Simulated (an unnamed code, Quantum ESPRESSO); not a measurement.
# BeTe(110), 5 layers: simulated STM images, part 5 of 5

Wanted: constant-height and constant-current maps of BeTe(110), 5 layers.

Quantum ESPRESSO 7.5; plane-wave DFT, PBEsol, GBRV ultrasoft pseudopotentials; geometry and cross-check by the unnamed code with PAW datasets.

So far. Step 2 (Relaxation with the unnamed code): The relaxation lowers the energy by 107 meV an atom. Held were the atoms numbered 5 and 6; the forces quoted are those on the free ones. Step 4 (Potential by pp.x): The vacuum is flat to 0.1 meV/Å, so its level is well defined. Inside the slab the curve depends on the local part of the pseudopotentials; only the vacuum level has a meaning of its own.

### Step 11. Ground state, with electron_maxstep = 5

One more run, with a changed input.

File scf.bad.in:

```
&control
  prefix = 'scf.bad'
  outdir = './out'
  pseudo_dir = './pseudo'
  calculation = 'scf'
  tprnfor = .true.
/
&system
  ibrav = 0
  nat = 10
  ntyp = 2
  ecutwfc = 40
  ecutrho = 200
  occupations = 'smearing'
  smearing = 'gaussian'
  degauss = 0.01
/
&electrons
  conv_thr = 1e-07
  mixing_beta = 0.4
  electron_maxstep = 5
  mixing_mode = 'local-TF'
/
ATOMIC_SPECIES
  Be  9.0122  be_pbesol_v1.4.uspp.F.UPF
  Te  127.6000  te_pbesol_v1.uspp.F.UPF
CELL_PARAMETERS angstrom
  5.66000000000000 0.00000000000000 0.00000000000000
  0.00000000000000 4.00222438150000 0.00000000000000
  0.00000000000000 0.00000000000000 24.00444876300000
ATOMIC_POSITIONS crystal
  Be  0.068220484343 -0.000000000000 0.353531521400
  Te  0.266329227729 0.500000000000 0.327039621704
  Be  0.494833212809 0.500000000000 0.414328036960
  Te  0.745729301833 -0.000000000000 0.416875994726
  Be  0.000000000000 0.000000000000 0.500000000000
  Te  0.250000000000 0.500000000000 0.500000000000
  Be  0.494833212809 0.500000000000 0.585671963040
  Te  0.745729301833 -0.000000000000 0.583124005274
  Be  0.068220484343 0.000000000000 0.646468478600
  Te  0.266329227729 0.500000000000 0.672960378296
K_POINTS automatic
  4 6 1 0 0 0
```

Run with:

```sh
$ OMP_NUM_THREADS=1 mpirun -n 4 pw.x -nk 2 -in scf.bad.in > scf.bad.out
```

What it wrote:

```text
[banner, memory and clock lines left out]
Program PWSCF v.7.5 starts

          URL

     Message from routine setup:
     using ibrav=0 with symmetry is DISCOURAGED, use correct ibrav instead

     bravais-lattice index     =            0
     lattice parameter (alat)  =      10.6958  a.u.
     unit-cell volume          =    3669.4942 (a.u.)^3
     number of atoms/cell      =           10
     number of atomic types    =            2
     number of electrons       =        50.00
     number of Kohn-Sham states=           30
     kinetic-energy cutoff     =      40.0000  Ry
     charge density cutoff     =     200.0000  Ry
     scf convergence threshold =      1.0E-07
     mixing beta               =       0.4000
     number of iterations used =            8  local-TF  mixing
     Exchange-correlation= SLA  PW   PSX  PSC
                           (   1   4  10   8   0   0   0)

     celldm(1)=  10.695850  celldm(2)=   0.000000  celldm(3)=   0.000000
     celldm(4)=   0.000000  celldm(5)=   0.000000  celldm(6)=   0.000000

     crystal axes: (cart. coord. in units of alat)
               a(1) = (   1.000000   0.000000   0.000000 )
               a(2) = (   0.000000   0.707107   0.000000 )
               a(3) = (   0.000000   0.000000   4.241069 )

     reciprocal axes: (cart. coord. in units 2 pi/alat)
               b(1) = (  1.000000  0.000000  0.000000 )
               b(2) = (  0.000000  1.414214  0.000000 )
               b(3) = (  0.000000  0.000000  0.235790 )

     PseudoPot. # 1 for Be read from file:
     ./pseudo/be_pbesol_v1.4.uspp.F.UPF
     Pseudo is Ultrasoft, Zval =  4.0
     Generated by new atomic code, or converted to UPF format
     Using radial grid of  769 points,  6 beta functions with:
                l(1) =   0
                l(2) =   0
                l(3) =   0
                l(4) =   1
                l(5) =   1
                l(6) =   2
     Q(r) pseudized with 10 coefficients,  rinner =    1.000   1.000   1.000
                                                       1.000   1.000

     PseudoPot. # 2 for Te read from file:
     ./pseudo/te_pbesol_v1.uspp.F.UPF
     Pseudo is Ultrasoft + core correction, Zval =  6.0
     Generated by new atomic code, or converted to UPF format
     Using radial grid of  891 points,  5 beta functions with:
                l(1) =   0
                l(2) =   0
                l(3) =   1
                l(4) =   1
                l(5) =   2
     Q(r) pseudized with  6 coefficients,  rinner =    1.800   1.800   1.800
                                                       1.800   1.800

     atomic species   valence    mass     pseudopotential
     Be                4.00     9.01220     Be( 1.00)
     Te                6.00   127.60000     Te( 1.00)

      4 Sym. Ops. (no inversion) found

   Cartesian axes

     site n.     atom                  positions (alat units)
[...]
9        Be     tau(   9) = (   0.0682205   0.0000000   2.7417172  )
        10        Te     tau(  10) = (   0.2663292   0.3535534   2.8540712  )

     number of k points=    12  Gaussian smearing, width (Ry)=  0.0100
                       cart. coord. in units 2pi/alat
        k(    1) = (   0.0000000   0.0000000   0.0000000), wk =   0.0833333
        k(    2) = (   0.0000000   0.2357023   0.0000000), wk =   0.1666667
        k(    3) = (   0.0000000   0.4714045   0.0000000), wk =   0.1666667
        k(    4) = (   0.0000000  -0.7071068   0.0000000), wk =   0.0833333
        k(    5) = (   0.2500000   0.0000000   0.0000000), wk =   0.1666667
        k(    6) = (   0.2500000   0.2357023   0.0000000), wk =   0.3333333
        k(    7) = (   0.2500000   0.4714045   0.0000000), wk =   0.3333333
        k(    8) = (   0.2500000  -0.7071068   0.0000000), wk =   0.1666667
        k(    9) = (  -0.5000000   0.0000000   0.0000000), wk =   0.0833333
        k(   10) = (  -0.5000000   0.2357023   0.0000000), wk =   0.1666667
        k(   11) = (  -0.5000000   0.4714045   0.0000000), wk =   0.1666667
        k(   12) = (  -0.5000000  -0.7071068   0.0000000), wk =   0.0833333

     Dense  grid:   175187 G-vectors     FFT dimensions: (  50,  36, 216)

     Smooth grid:   125507 G-vectors     FFT dimensions: (  45,  32, 192)

     Initial potential from superposition of free atoms

     starting charge      49.9982, renormalised to      50.0000

     negative rho (up, down):  1.971E-04 0.000E+00
     Starting wfcs are   45 randomized atomic wfcs

     Self-consistent Calculation

     iteration #  1     ecut=    40.00 Ry     beta= 0.40
     Davidson diagonalization with overlap
     ethr =  1.00E-02,  avg # of iterations =  2.2

     Threshold (ethr) on eigenvalues was too large:
     Diagonalizing with lowered threshold

     Davidson diagonalization with overlap
     ethr =  2.82E-04,  avg # of iterations =  4.4

     negative rho (up, down):  4.054E-07 0.000E+00

     total energy              =    -272.84129408 Ry
     estimated scf accuracy    <       0.16008934 Ry

     iteration #  2     ecut=    40.00 Ry     beta= 0.40
     Davidson diagonalization with overlap
     ethr =  3.20E-04,  avg # of iterations =  1.0

     total energy              =    -272.80725383 Ry
     estimated scf accuracy    <       0.09437435 Ry

     iteration #  3     ecut=    40.00 Ry     beta= 0.40
     Davidson diagonalization with overlap
     ethr =  1.89E-04,  avg # of iterations =  4.3

     total energy              =    -272.81790320 Ry
     estimated scf accuracy    <       0.00623078 Ry

     iteration #  4     ecut=    40.00 Ry     beta= 0.40
     Davidson diagonalization with overlap
     ethr =  1.25E-05,  avg # of iterations =  8.6

     negative rho (up, down):  1.830E-07 0.000E+00

     total energy              =    -272.81765036 Ry
     estimated scf accuracy    <       0.00386087 Ry

     iteration #  5     ecut=    40.00 Ry     beta= 0.40
     Davidson diagonalization with overlap
     ethr =  7.72E-06,  avg # of iterations =  2.2

     negative rho (up, down):  1.515E-07 0.000E+00

     total energy              =    -272.81772070 Ry
     estimated scf accuracy    <       0.00191447 Ry

     End of self-consistent calculation

     convergence NOT achieved after   5 iterations: stopping

     XML data file, charge density

```

The run ended without convergence. The estimated SCF accuracy went from 0.16 Ry in the first cycle kept to 0.00191 Ry at best and 0.00191 Ry in the last. The change made on purpose: too few SCF iterations.

More iterations help only where the error still falls; otherwise the mixing, the start or the set-up has to change.

### Step 12. Outcome

```
corrugation, -2 to 0 eV, current set at 3.5 Å : 1.36 Å
corrugation, 0 to 2 eV, current set at 2.5 Å  : 1.29 Å
corrugation, 0 to 2 eV, current set at 3.5 Å  : 0.94 Å
```

What this shows: The largest range of heights, 1.36 Å, belongs to the window -2 to 0 eV. For filled states (-2 to 0 eV) the brightest point lies 0.3 Å, in the plane, from a top Te atom, and the map's contrast (largest over least) is 63. For empty states (0 to 2 eV) the brightest point lies 0.4 Å, in the plane, from a lower Be atom (0.6 Å under the top plane), and the map's contrast (largest over least) is 11. A free electron at the Fermi level would decay with κ = 0.512 √4.69 = 1.11 1/Å; the first window decays with 1.35 1/Å, as deeper states and momentum along the surface both add to κ. Corrugations from the two codes differ by at most 0.03 Å. The unnamed code ran under PBE. The images are Tersoff-Hamann maps for an s-wave tip at heights below those of a real microscope, with no tip-induced band bending. The Fermi level lies inside the gap, where the smearing puts it; windows count from there. Spin-orbit coupling is left out; depending on the atoms that carry the levels of interest, it can split and shift them by tens to hundreds of meV.

[Logs are printed without paths, hosts, clocks, repeated set-up lines and the standing remarks that a program may print on its own settings, such as how far it seeks lower states.]

[Hosts, paths, dates, database ids (printed as entryN), source tags and the programs' standing remarks are cut or masked in the printed files.]

[Maps of the electrostatic potential energy from the unnamed code leave out the sawtooth potential of an applied field or a dipole correction, so their vacuum need not be flat; planar profiles and work functions include it.]
